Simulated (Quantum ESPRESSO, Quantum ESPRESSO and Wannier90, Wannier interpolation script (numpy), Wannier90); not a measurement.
## 1T MoSe2 monolayer: intrinsic spin Hall effect

Aim: the intrinsic spin Hall conductivity of 1T MoSe2 monolayer and its change with filling.

Program: Quantum ESPRESSO and Wannier90. Level of theory: PBE, plane waves, spinors with spin–orbit coupling; Wannier interpolation. Results are calculated unless marked as measured.

## 1. The starting structure

The cell holds 3 atoms: 1 Mo and 2 Se. Its edges and angles: a = 3.759 Å, b = 3.759 Å, c = 16.160 Å, α = 90.0°, β = 90.0°, γ = 120.0°. own sheet built from covalent radii, 13 A of vacuum; start for a relaxation. Vacuum lies along c.

 

## 2. Coarse relaxation

The built sheet is only a guess, so atoms and in-plane cell are relaxed first, cheaply: no spin–orbit coupling and a coarse mesh. The height of the cell is held.

relax.in reads:

```
&control
  calculation = 'vc-relax', prefix = 'w', outdir = './tmp', pseudo_dir = './pseudo', forc_conv_thr = 2e-03, etot_conv_thr = 1e-5, nstep = 45
/
&system
  ibrav = 0, nat = 3, ntyp = 2
  ecutwfc = 77
  occupations = 'smearing', smearing = 'fd', degauss = 0.003675
/
&electrons
  conv_thr = 1e-09, mixing_beta = 0.4, electron_maxstep = 100
/
&ions
/
&cell
  cell_dofree = '2Dxy', press_conv_thr = 2.0
/
CELL_PARAMETERS angstrom
 3.7592800000 0.0000000000 0.0000000000
 -1.8796400000 3.2556320000 0.0000000000
 0.0000000000 0.0000000000 16.1600000000
ATOMIC_SPECIES
 Mo 1.0 Mo.upf
 Se 1.0 Se.upf
ATOMIC_POSITIONS crystal
 Mo 0.0000000000 0.0000000000 0.5000000000
 Se 0.3333333300 0.6666666700 0.5978343400
 Se 0.6666666700 0.3333333300 0.4021656600
K_POINTS automatic
 5 5 1 0 0 0
```

Launch:

```bash
$ OMP_NUM_THREADS=1 mpirun -n 4 pw.x -nk 4 -in relax.in > relax.out
```

The program printed:

```text
[excerpt: banner, timings and solver notes left out]
Program PWSCF v.7.5 starts
     bravais-lattice index     =            0
     lattice parameter (alat)  =       7.1040  a.u.
     unit-cell volume          =    1334.6824 (a.u.)^3
     number of atoms/cell      =            3
     number of atomic types    =            2
     number of electrons       =        46.00
     number of Kohn-Sham states=           28
[...]
Called by electrons:
     Called by c_bands:
     Called by *egterg:
     Called by h_psi:
                                        0.00s GPU  (    1129 calls)
     General routines
     Parallel routines
=------------------------------------------------------------------------------=
   JOB DONE.
=------------------------------------------------------------------------------=
=------------------------------------------------------------------------------=
   JOB DONE.
=------------------------------------------------------------------------------=
[key lines of the parts left out:]
!    total energy              =    -625.59773797 Ry
the Fermi energy is     2.3857 ev
convergence has been achieved in  13 iterations
```

The job ended after 2.7 min (4 MPI ranks of Arm Neoverse V2, shared host).

Over 13 geometries the lattice constant goes from 3.759 to 3.297 Å and the thickness between the outer atoms from 3.16 to 3.42 Å; the total force ends at 3.0e-4 eV/Å.

## 3. Relaxation

A finer mesh and a tighter force limit finish the relaxation; a new start also renews the basis for the changed cell.

relax.in reads:

```
&control
  calculation = 'vc-relax', prefix = 'w', outdir = './tmp', pseudo_dir = './pseudo', forc_conv_thr = 4e-04, etot_conv_thr = 1e-5, nstep = 45
/
&system
  ibrav = 0, nat = 3, ntyp = 2
  ecutwfc = 77
  occupations = 'smearing', smearing = 'fd', degauss = 0.003675
/
&electrons
  conv_thr = 1e-09, mixing_beta = 0.4, electron_maxstep = 100
/
&ions
/
&cell
  cell_dofree = '2Dxy', press_conv_thr = 0.5
/
CELL_PARAMETERS angstrom
 3.2973835839 0.0000000000 0.0000000000
 -1.6486917920 2.8556179497 0.0000000000
 0.0000000000 0.0000000000 16.1600000000
ATOMIC_SPECIES
 Mo 1.0 Mo.upf
 Se 1.0 Se.upf
ATOMIC_POSITIONS crystal
 Mo 0.0000000000 0.0000000000 0.5000000000
 Se 0.3333333333 0.6666666667 0.6058218598
 Se 0.6666666667 0.3333333333 0.3941781402
K_POINTS automatic
 8 8 1 0 0 0
```

The program printed:

```text
[excerpt: banner, timings and solver notes left out]
[banner, memory and clock lines left out]
     bravais-lattice index     =            0
     lattice parameter (alat)  =       6.2312  a.u.
     unit-cell volume          =    1026.8512 (a.u.)^3
     number of atoms/cell      =            3
     number of atomic types    =            2
     number of electrons       =        46.00
     number of Kohn-Sham states=           28
[...]
total   stress  (Ry/bohr**3)                   (kbar)     P=       -1.68
  -0.00000648  -0.00000000  -0.00000000           -0.95       -0.00       -0.00
  -0.00000000  -0.00000648  -0.00000000           -0.00       -0.95       -0.00
   0.00000000   0.00000000  -0.00002130            0.00        0.00       -3.13
     XML data file, charge density, pseudopotentials, collected wavefunctions
                                        0.00s GPU  (     949 calls)
                                        0.00s GPU  (     949 calls)
[key lines of the parts left out:]
!    total energy              =    -625.59677230 Ry
the Fermi energy is     2.6543 ev
convergence has been achieved in  13 iterations
```

Run time: 1.9 min. Hardware: 4 MPI ranks; 7.4 min of CPU time.

Over 8 geometries the lattice constant goes from 3.297 to 3.274 Å and the thickness between the outer atoms from 3.42 to 3.46 Å; the total force ends at 0.004 eV/Å.

## 4. Self-consistent run

A spin Hall current needs spin–orbit coupling here, so the states are spinors from the start. The run fixes the density and the energy scale for the windows of the Wannier step.

scf.in reads:

```
&control
  calculation = 'scf', prefix = 'w', outdir = './tmp', pseudo_dir = './pseudo'
/
&system
  ibrav = 0, nat = 3, ntyp = 2
  ecutwfc = 73
  occupations = 'smearing', smearing = 'fd', degauss = 0.003675
  nbnd = 59
  noncolin = .true., lspinorb = .true.
/
&electrons
  conv_thr = 1e-09, mixing_beta = 0.1, mixing_mode = 'local-TF', electron_maxstep = 100
/
CELL_PARAMETERS angstrom
 3.27434857 0.00000000 0.00000000
 -1.63717429 2.83566904 0.00000000
 0.00000000 0.00000000 16.16000000
ATOMIC_SPECIES
 Mo 1.0 Mo.upf
 Se 1.0 Se.upf
ATOMIC_POSITIONS crystal
 Mo 0.00000000 0.00000000 0.50000000
 Se 0.33333333 0.66666667 0.60691853
 Se 0.66666667 0.33333333 0.39308147
K_POINTS automatic
 7 7 1 0 0 0
```

Launch:

```bash
$ OMP_NUM_THREADS=1 mpirun -n 4 pw.x -nk 4 -in scf.in > scf.out
```

The program printed:

```text
[excerpt: banner, timings and solver notes left out]
[banner, memory and clock lines left out]
     bravais-lattice index     =            0
     lattice parameter (alat)  =       6.1876  a.u.
     unit-cell volume          =    1012.5545 (a.u.)^3
     number of atoms/cell      =            3
     number of atomic types    =            2
     number of electrons       =        46.00
     number of Kohn-Sham states=           59
     kinetic-energy cutoff     =      73.0000  Ry
     charge density cutoff     =     292.0000  Ry
     scf convergence threshold =      1.0E-09
     mixing beta               =       0.1000
     number of iterations used =            8  local-TF  mixing
     Exchange-correlation= PBE
                           (   1   4   3   4   0   0   0)
     Non magnetic calculation with spin-orbit
     celldm(1)=   6.187622  celldm(2)=   0.000000  celldm(3)=   0.000000
     celldm(4)=   0.000000  celldm(5)=   0.000000  celldm(6)=   0.000000
     crystal axes: (cart. coord. in units of alat)
               a(1) = (   1.000000   0.000000   0.000000 )
               a(2) = (  -0.500000   0.866025   0.000000 )
               a(3) = (   0.000000   0.000000   4.935333 )
     reciprocal axes: (cart. coord. in units 2 pi/alat)
               b(1) = (  1.000000  0.577350 -0.000000 )
               b(2) = (  0.000000  1.154701  0.000000 )
               b(3) = (  0.000000 -0.000000  0.202621 )
     PseudoPot. # 1 for Mo read from file:
     ./pseudo/Mo.upf
     Pseudo is Norm-conserving + core correction, Zval = 14.0
     Generated using ONCVPSP code by D. R. Hamann
     PseudoPot. # 2 for Se read from file:
     ./pseudo/Se.upf
     Pseudo is Norm-conserving + core correction, Zval = 16.0
     Generated using ONCVPSP code by D. R. Hamann
     atomic species   valence    mass     pseudopotential
     Mo               14.00     1.00000     Mo( 1.00)
     Se               16.00     1.00000     Se( 1.00)
     12 Sym. Ops., with inversion, found
   Cartesian axes
     site n.     atom                  positions (alat units)
         1        Mo     tau(   1) = (   0.0000000   0.0000000   2.4676664  )
         2        Se     tau(   2) = (  -0.0000000   0.5773503   2.9953449  )
         3        Se     tau(   3) = (   0.5000000   0.2886751   1.9399879  )
     number of k points=     8  Fermi-Dirac smearing, width (Ry)=  0.0037
                       cart. coord. in units 2pi/alat
        k(    1) = (   0.0000000   0.0000000   0.0000000), wk =   0.0204082
[... cut ...]
   -46.0617 -46.0617 -45.2297 -45.2297 -45.2296 -45.2296 -45.1875 -45.1875
   -45.1873 -45.1873 -45.1629 -45.1629 -45.1625 -45.1625 -34.7240 -34.7240
   -32.2626 -32.2626 -32.2056 -32.2056 -11.4705 -11.4705 -11.0419 -11.0419
    -2.3999  -2.3999  -2.0940  -2.0940  -1.1363  -1.1363  -0.2791  -0.2791
     0.0000   0.0000   0.9272   0.9272   1.7341   1.7341   2.8773   2.8773
     3.4590   3.4590   4.9468   4.9468   5.3126   5.3126   7.6935   7.6935
     8.2225   8.2225   9.2279
          k = 0.1429 0.4124 0.0000 ( 10643 PWs)   bands (ev):
   -58.9175 -58.9175 -46.1129 -46.1129 -46.1126 -46.1126 -46.0618 -46.0618
   -46.0613 -46.0613 -45.2288 -45.2288 -45.2285 -45.2285 -45.1879 -45.1879
   -45.1871 -45.1871 -45.1624 -45.1624 -45.1620 -45.1620 -34.7545 -34.7545
   -32.3200 -32.3200 -32.2217 -32.2217 -10.7464 -10.7464 -10.5677 -10.5677
    -2.8980  -2.8980  -2.5216  -2.5216  -1.4360  -1.4360  -1.1466  -1.1466
    -0.3664  -0.3664   0.0698   0.0698   2.0410   2.0410   2.9497   2.9497
     4.0609   4.0609   4.6955   4.6955   6.0086   6.0086   8.8465   8.8467
     8.9366   8.9367   9.2876
          k = 0.1429 0.5774 0.0000 ( 10656 PWs)   bands (ev):
   -58.9132 -58.9132 -46.1129 -46.1129 -46.1123 -46.1123 -46.0620 -46.0620
   -46.0613 -46.0613 -45.2286 -45.2286 -45.2282 -45.2282 -45.1882 -45.1882
   -45.1872 -45.1872 -45.1624 -45.1624 -45.1619 -45.1619 -34.7685 -34.7685
   -32.3486 -32.3486 -32.2251 -32.2251 -10.5150 -10.5150 -10.1431 -10.1431
    -3.7354  -3.7354  -2.6020  -2.6020  -1.6704  -1.6704  -1.1084  -1.1084
    -0.5353  -0.5353  -0.0613  -0.0613   1.9173   1.9173   3.6200   3.6200
     4.0345   4.0345   5.0010   5.0010   6.2579   6.2579   8.1455   8.1455
     8.6637   8.6637  10.5225
          k = 0.2857 0.4949 0.0000 ( 10646 PWs)   bands (ev):
   -58.9122 -58.9122 -46.1127 -46.1127 -46.1123 -46.1123 -46.0618 -46.0618
   -46.0614 -46.0614 -45.2284 -45.2284 -45.2281 -45.2281 -45.1880 -45.1880
   -45.1873 -45.1873 -45.1622 -45.1622 -45.1619 -45.1619 -34.7708 -34.7708
   -32.3397 -32.3397 -32.2438 -32.2438 -10.3129 -10.3129 -10.2141 -10.2141
    -3.0745  -3.0745  -2.5857  -2.5857  -1.8810  -1.8810  -1.4278  -1.4278
    -0.9118  -0.9118  -0.6881  -0.6881   2.6973   2.6973   2.9093   2.9093
     3.9031   3.9031   4.8569   4.8569   6.0673   6.0673   8.7447   8.7447
     9.6393   9.6400   9.8251
     the Fermi energy is     2.7636 ev
!    total energy              =    -625.49536997 Ry
     estimated scf accuracy    <          3.2E-10 Ry
     smearing contrib. (-TS)   =      -0.00120779 Ry
     internal energy E=F+TS    =    -625.49416219 Ry
     The total energy is F=E-TS. E is the sum of the following terms:
     one-electron contribution =   -2124.35937405 Ry
     hartree contribution      =    1059.79765040 Ry
     xc contribution           =    -117.44714746 Ry
     ewald contribution        =     556.51470892 Ry
     convergence has been achieved in  20 iterations
     XML data file, charge density, pseudopotentials, collected wavefunctions
                                        0.00s GPU  (     205 calls)
                                        0.00s GPU  (     205 calls)
```

It took 90 s on 4 MPI ranks; 6 min of CPU time.

Numbers from this step:

- Fermi energy: 2.764 eV

The run, held to time reversal, converged; its Fermi energy lies at 2.76 eV on this program's zero.

## 5. Reference path

A path that lies mostly off the mesh serves as the test of the interpolation.

bands.in reads:

```
&control
  calculation = 'bands', prefix = 'w', outdir = './tmp', pseudo_dir = './pseudo', verbosity = 'low'
/
&system
  ibrav = 0, nat = 3, ntyp = 2
  ecutwfc = 73
  occupations = 'smearing', smearing = 'fd', degauss = 0.003675
  nbnd = 59
  noncolin = .true., lspinorb = .true.
/
&electrons
  conv_thr = 1e-09, mixing_beta = 0.1, mixing_mode = 'local-TF', electron_maxstep = 100, diago_full_acc = .true.
/
CELL_PARAMETERS angstrom
 3.27434857 0.00000000 0.00000000
 -1.63717429 2.83566904 0.00000000
 0.00000000 0.00000000 16.16000000
ATOMIC_SPECIES
 Mo 1.0 Mo.upf
 Se 1.0 Se.upf
ATOMIC_POSITIONS crystal
 Mo 0.00000000 0.00000000 0.50000000
 Se 0.33333333 0.66666667 0.60691853
 Se 0.66666667 0.33333333 0.39308147
K_POINTS crystal_b
4
 0.00000000 0.00000000 0.00000000 10
 0.50000000 -0.00000000 0.00000000 10
 0.33333333 0.33333333 0.00000000 10
 0.00000000 0.00000000 0.00000000 10
```

Launch:

```bash
$ OMP_NUM_THREADS=1 mpirun -n 4 pw.x -nk 4 -in bands.in > bands.out
```

The program printed:

```text
[excerpt: banner, timings and solver notes left out]
[banner, memory and clock lines left out]
     bravais-lattice index     =            0
     lattice parameter (alat)  =       6.1876  a.u.
     unit-cell volume          =    1012.5545 (a.u.)^3
     number of atoms/cell      =            3
     number of atomic types    =            2
     number of electrons       =        46.00
     number of Kohn-Sham states=           59
     kinetic-energy cutoff     =      73.0000  Ry
     charge density cutoff     =     292.0000  Ry
     Exchange-correlation= PBE
[...]
-46.0616 -46.0616 -45.2312 -45.2312 -45.2307 -45.2307 -45.1874 -45.1874
   -45.1870 -45.1870 -45.1635 -45.1635 -45.1629 -45.1629 -34.6862 -34.6862
   -32.2302 -32.2302 -32.1391 -32.1391 -12.2848 -12.2848 -11.4659 -11.4659
    -3.4706  -3.4706  -0.3949  -0.3949  -0.3723  -0.3723  -0.3565  -0.3565
     1.3700   1.3700   1.9223   1.9223   1.9286   1.9286   3.0373   3.0373
     3.3994   3.3994   5.7826   5.7826   6.0344   6.0344   6.4999   6.4999
     7.0021   7.0021   7.9930
     XML data file, pseudopotentials, collected wavefunctions
                                        0.00s GPU  (     374 calls)
                                        0.00s GPU  (     374 calls)
```

It took 2.5 min on 4 MPI ranks; 10 min of CPU time.

## 6. Non-self-consistent run

This interface needs every point of a uniform mesh, without symmetry, and many empty states for the outer window.

nscf.in reads:

```
&control
  calculation = 'nscf', prefix = 'w', outdir = './tmp', pseudo_dir = './pseudo', verbosity = 'low'
/
&system
  ibrav = 0, nat = 3, ntyp = 2
  ecutwfc = 73
  occupations = 'smearing', smearing = 'fd', degauss = 0.003675
  nbnd = 122
  noncolin = .true., lspinorb = .true.
  nosym = .true., noinv = .true.
/
&electrons
  conv_thr = 1e-09, mixing_beta = 0.1, mixing_mode = 'local-TF', electron_maxstep = 100, diago_full_acc = .true.
/
CELL_PARAMETERS angstrom
 3.27434857 0.00000000 0.00000000
 -1.63717429 2.83566904 0.00000000
 0.00000000 0.00000000 16.16000000
ATOMIC_SPECIES
 Mo 1.0 Mo.upf
 Se 1.0 Se.upf
ATOMIC_POSITIONS crystal
 Mo 0.00000000 0.00000000 0.50000000
 Se 0.33333333 0.66666667 0.60691853
 Se 0.66666667 0.33333333 0.39308147
K_POINTS crystal
25
 0.0000000000 0.0000000000 0.0000000000 0.04000000
 0.0000000000 0.2000000000 0.0000000000 0.04000000
 0.0000000000 0.4000000000 0.0000000000 0.04000000
 ... (the rest of the uniform mesh)
```

Launch:

```bash
$ OMP_NUM_THREADS=1 mpirun -n 4 pw.x -nk 4 -in nscf.in > nscf.out
```

The program printed:

```text
[excerpt: banner, timings and solver notes left out]
[banner, memory and clock lines left out]
     bravais-lattice index     =            0
     lattice parameter (alat)  =       6.1876  a.u.
     unit-cell volume          =    1012.5545 (a.u.)^3
     number of atoms/cell      =            3
     number of atomic types    =            2
     number of electrons       =        46.00
     number of Kohn-Sham states=          122
     kinetic-energy cutoff     =      73.0000  Ry
     charge density cutoff     =     292.0000  Ry
[...]
17.5664  17.5664  17.7647  17.7647  18.0025  18.0025  18.4363  18.4363
    19.5474  19.5474  20.2249  20.2249  20.4208  20.4208  20.7098  20.7098
    21.5083  21.5083  21.9909  21.9909  22.1308  22.1308  22.9865  22.9865
    23.0086  23.0086  23.3805  23.3805  23.4329  23.4329  24.5929  24.5929
    24.7303  24.7303
     the Fermi energy is     2.4450 ev
     (compare with:     2.7636 eV, computed in scf)
     XML data file, pseudopotentials, collected wavefunctions
                                        0.00s GPU  (     423 calls)
                                        0.00s GPU  (     423 calls)
```

Run time: 7.1 min. Hardware: 4 MPI ranks.

## 7. The interface to Wannier90

Overlaps between neighbouring points give spreads and the position operator; the spin matrices serve the spin current.

pw2wan.in reads:

```
&inputpp
  outdir = './tmp', prefix = 'w', seedname = 'w'
  write_mmn = .true., write_amn = .true., write_spn = .true., spn_formatted = .true.
/
```

Launch:

```bash
$ OMP_NUM_THREADS=1 mpirun -n 4 pw2wannier90.x -in pw2wan.in > pw2wannier90.out
```

The program printed:

```text
[excerpt: banner, timings and solver notes left out]
[banner, memory and clock lines left out]
     Reading nscf_save data
     ./tmp/w.save/
     IMPORTANT: XC functional enforced from input :
     Exchange-correlation= PBE
                           (   1   4   3   4   0   0   0)
     Any further DFT definition will be discarded
     Please, verify this is what you really want
     Reading collected, re-writing distributed wavefunctions
      Spin CASE ( non-collinear )
  Wannier mode is: standalone
  -----------------
  *** Reading nnkp
  -----------------
[...]
0.000000    0.000000    2.467666  2  1  1    1.000000
[... cut ...]
  *** Compute  A projections
  Number of local k points =       25
  AMN calculated
  ---------------
  *** Compute  M
  ---------------
  Number of local k points =       25
  MMN calculated
  ------------------
  *** Compute  Spin
  ------------------
  Number of local k points =       25
  SPIN calculated
  *** Orbital terms are not computed
  *** SHC terms are not computed
  ----------------
  *** Write bands
  ----------------
  *** Plot info is not printed
  *** Parity info is not printed
  ------------
  *** Stop pp
  ------------
     Internal routines:
     Internal routines:
```

It took 42 s on 4 MPI ranks; 2.8 min of CPU time.

(Part 1 of 3 ends here.)

[Logs and program files are shortened in this print: banners, set-up blocks, solver, clock and traceback lines can be left out without a mark of their own.]

[Logs are printed without paths, hosts, clocks, repeated set-up lines and the standing remarks that a program may print on its own settings, such as how far it seeks lower states.]

[Hosts, paths, dates, database ids (printed as entryN), source tags and the programs' standing remarks are cut or masked in the printed files.]

[Where a cell is said to come from a database of computed structures, the database is the Materials Project.]

[Lattice constants of own cells that a recipe calls measured were typed without a cited source.]
